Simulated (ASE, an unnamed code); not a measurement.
# Wurtzite SiC, displaced supercell (588 atoms): from LDA to hybrid functionals, part 2 of 2

Aim: see how levels and forces of wurtzite SiC, displaced supercell (588 atoms) change from semilocal to hybrid functionals, and at what cost.

unnamed code; Kohn-Sham DFT, PBE, PAW (set soft_2), plane waves.

The cell: 294 Si and 294 C. Sampling is at Γ alone, for a cell whose shortest periodic width is 15 Å.

So far. Step 9 (Functional B3LYP): Forces differ from the reference by 36 meV/Å r.m.s., 6.0 % of their size; the pressure by -0.67 GPa and the gap by +1.6 eV. It took 5.5 min and 22 cycles; the reference's time can't be set against it, since the two runs asked for unlike analyses. Step 10 (Functional PBE0, support functions): Forces differ from the reference by 32 meV/Å r.m.s., 5.3 % of their size; the pressure by -4.9 GPa and the gap by +1.6 eV.

### Step 12. The reference in detail (continued)

The levels nearest the highest filled one (over half full), pooled over k-points and spins:

```
level less the highest filled one (eV)  occupation
                                -0.216           2
                                -0.209           2
                                -0.185           2
                                -0.164           2
                               -0.0222           2
                                     0           2
                                  2.44           0
                                  2.44           0
                                  2.48           0
                                  2.50           0
                                  2.51           0
                                  2.53           0
```

Mean Löwdin charges: C -1.00, Si +1.08 e (they miss 0.99 % of the electrons, so they add up to more than the cell's charge).

### Step 13. Distances and neighbours

These statistics describe the geometry on which the runs were made.

Density 3.22 g/cm³, 10.34 Å³ an atom.

Pair distribution functions g(r), in bins of 0.1 Å:

| r (Å) | total | C-C | C-Si | Si-Si |
| --- | --- | --- | --- | --- |
| 1.75 | 0.01 | 0.00 | 0.02 | 0.00 |
| 1.85 | 6.24 | 0.00 | 12.50 | 0.00 |
| 1.95 | 3.00 | 0.00 | 6.00 | 0.00 |
| 2.05 | 0.00 | 0.00 | 0.00 | 0.00 |
| 2.15 | 0.00 | 0.00 | 0.00 | 0.00 |
| 2.25 | 0.00 | 0.00 | 0.00 | 0.00 |
| 2.35 | 0.00 | 0.00 | 0.00 | 0.00 |
| 2.45 | 0.00 | 0.00 | 0.00 | 0.00 |
| 2.55 | 0.00 | 0.00 | 0.00 | 0.00 |
| 2.65 | 0.00 | 0.00 | 0.00 | 0.00 |
| 2.75 | 0.00 | 0.00 | 0.00 | 0.00 |
| 2.85 | 0.00 | 0.00 | 0.00 | 0.00 |
| 2.95 | 0.03 | 0.06 | 0.00 | 0.06 |
| 3.05 | 7.71 | 15.20 | 0.07 | 15.50 |
| 3.15 | 3.43 | 5.52 | 1.47 | 5.27 |
| 3.25 | 0.05 | 0.00 | 0.11 | 0.00 |
| 3.35 | 0.00 | 0.00 | 0.00 | 0.00 |
| 3.45 | 0.00 | 0.00 | 0.00 | 0.00 |
| 3.55 | 2.07 | 0.00 | 4.14 | 0.00 |
| 3.65 | 3.60 | 0.00 | 7.21 | 0.00 |
| 3.75 | 0.01 | 0.00 | 0.02 | 0.00 |
| 3.85 | 0.00 | 0.00 | 0.00 | 0.00 |
| 3.95 | 0.00 | 0.00 | 0.00 | 0.00 |
| 4.05 | 0.00 | 0.00 | 0.00 | 0.00 |
| 4.15 | 0.00 | 0.00 | 0.00 | 0.00 |
| 4.25 | 0.08 | 0.20 | 0.00 | 0.14 |
| 4.35 | 3.39 | 4.62 | 2.12 | 4.73 |
| 4.45 | 1.66 | 0.39 | 2.96 | 0.34 |
| 4.55 | 0.00 | 0.00 | 0.01 | 0.00 |
| 4.65 | 0.20 | 0.00 | 0.40 | 0.00 |
| 4.75 | 2.94 | 0.00 | 5.88 | 0.00 |
| 4.85 | 0.14 | 0.00 | 0.29 | 0.00 |
| 4.95 | 0.03 | 0.05 | 0.00 | 0.06 |
| 5.05 | 0.60 | 1.21 | 0.00 | 1.18 |
| 5.15 | 0.02 | 0.03 | 0.00 | 0.05 |
| 5.25 | 0.76 | 1.47 | 0.00 | 1.56 |
| 5.35 | 4.40 | 8.85 | 0.00 | 8.76 |
| 5.45 | 0.05 | 0.11 | 0.00 | 0.10 |
| 5.55 | 0.07 | 0.00 | 0.13 | 0.00 |
| 5.65 | 2.06 | 0.00 | 4.13 | 0.00 |
| 5.75 | 0.18 | 0.00 | 0.37 | 0.00 |
| 5.85 | 1.02 | 2.02 | 0.06 | 1.95 |
| 5.95 | 2.46 | 3.63 | 1.27 | 3.69 |
| 6.05 | 0.08 | 0.10 | 0.07 | 0.09 |

Bonds by pair of elements; cutoffs follow the first minimum of g(r), held within bounds set by covalent radii, and pairs that aren't listed don't count as bonded (cutoffs were set anew for this text, so counts can differ from the run's own analysis):

```
pair A-B  cutoff (Å)  bonds  mean length (Å)  spread (Å)  shortest (Å)  B about A  A about B
    C-Si        2.28   1176             1.89        0.03          1.79          4          4
```

How many atoms have how many bonded neighbours:

| element | mean | 4 |
| --- | --- | --- |
| C | 4 | 294 |
| Si | 4 | 294 |

Rings of the network by King's shortest-path rule, up to 12 atoms, one path for each pair of neighbours; H, halogens, alkali and alkaline-earth atoms are left out, and the last column divides by all other atoms, bonded or not:

| ring size (atoms) | rings | per network atom |
| --- | --- | --- |
| 6 | 1133 | 1.93 |

First main peaks of g(r), for some of the pairs, lie near 3.08 Å (C-C), 1.89 Å (C-Si) and 3.08 Å (Si-Si). Counting bonds as in the table, all C atoms have 4 and all Si atoms have 4 bonded neighbours. All rings counted have 6 atoms.

Local excerpt of 8 atoms (numbers count through the whole input) about Si95, which bears the longest force; x, y, z are measured from there.

```csv
atom,x,y,z,distance (Å),bonds,Löwdin charge (e),Fx,Fy,Fz (eV/Å)
Si95,0.00,0.00,0.00,0.00,4,1.08,-1.29,-1.99,-0.21
C192,1.49,0.81,0.63,1.81,4,-1.01,1.05,0.63,0.24
C108,-1.56,0.82,0.62,1.87,4,-1.00,-0.38,-0.01,0.24
C94,-0.06,-0.06,-1.91,1.91,4,-1.00,0.77,-0.48,0.46
C96,-0.06,-1.85,0.63,1.95,4,-0.98,0.74,0.48,-0.28
Si191,1.46,2.59,0.02,2.98,4,1.07,1.19,-0.25,-0.48
Si107,-1.59,2.58,0.00,3.03,4,1.08,0.57,-0.06,0.30
Si179,3.04,-0.10,-0.04,3.04,4,1.09,0.32,0.44,1.89
```

The column of bonds counts only the pairs C-Si within 2.28 Å; other neighbours, such as metal atoms beside each other in a compound, aren't counted, and periodic images can show an atom twice.

### Step 14. Results

```json
{
  "free energy per atom": "-443.5569 eV/atom",
  "density": "3.219 g/cm³",
  "pressure": "3.821 GPa",
  "r.m.s. force component": "0.5991 eV/Å",
  "gap (highest filled to lowest empty level)": "2.436 eV",
  "wall time of the 9 DFT runs": "27 min"
}
```

In order of size, the gap is 2.29 eV (PBEsol), 2.33 eV (LDA), 2.44 eV (PBE), 2.81 eV (r2SCAN), 3.33 eV (HSE06), 4.06 eV (PBE0) and 4.07 eV (B3LYP). Among the changes of functional, dispersion, potentials or spin set against this reference that can be judged, functional B3LYP moves the forces most, by 36 meV/Å r.m.s. (6.0 %). Left aside here: functional HSE06, support functions (31 meV/Å) and functional PBE0, support functions (32 meV/Å). The gap changes by +0.89 eV with HSE06.

Between filled and empty levels lie 2.44 eV at Γ alone; the mesh holds the band edges only if they fold onto it, so the gap at this level can be narrower or closed, while semilocal functionals tend to narrow gaps against experiment. Counting bonds as in the table, all C atoms have 4 and all Si atoms have 4 bonded neighbours.

What to keep in mind: The geometry was built by rule, was displaced at random and isn't relaxed at this level: its force components are 0.60 eV/Å r.m.s. The pressure of 3.8 GPa belongs to a cell and atoms that aren't relaxed at this level.

Wall times in the study that this comes from, which may hold more runs than are used here (unnamed code, SCF and DOS, SiC, 588 atoms, k-mesh 1×1×1), all on 1 × NVIDIA GB200 (shared by up to 2 runs) with 32 threads of Arm Neoverse V2, shared host:

| level | cutoff | wall time |
| --- | --- | --- |
| PBE | 420 eV | 8.5 s |
| HSE06 | 420 eV | 5.7 min |
| r2SCAN | 500 eV | 11 s |
| LDA | 420 eV | 8.1 s |
| HSE06, medium-accuracy support functions | 420 eV | 38 s |
| PBE0 | 420 eV | 5.3 min |
| PBEsol | 420 eV | 7.1 s |
| B3LYP | 420 eV | 5.5 min |
| PBE0, medium-accuracy support functions | 420 eV | 9.3 min |

[Logs are printed without paths, hosts, clocks, repeated set-up lines and the standing remarks that a program may print on its own settings, such as how far it seeks lower states.]

[Hosts, paths, dates, database ids (printed as entryN), source tags and the programs' standing remarks are cut or masked in the printed files.]
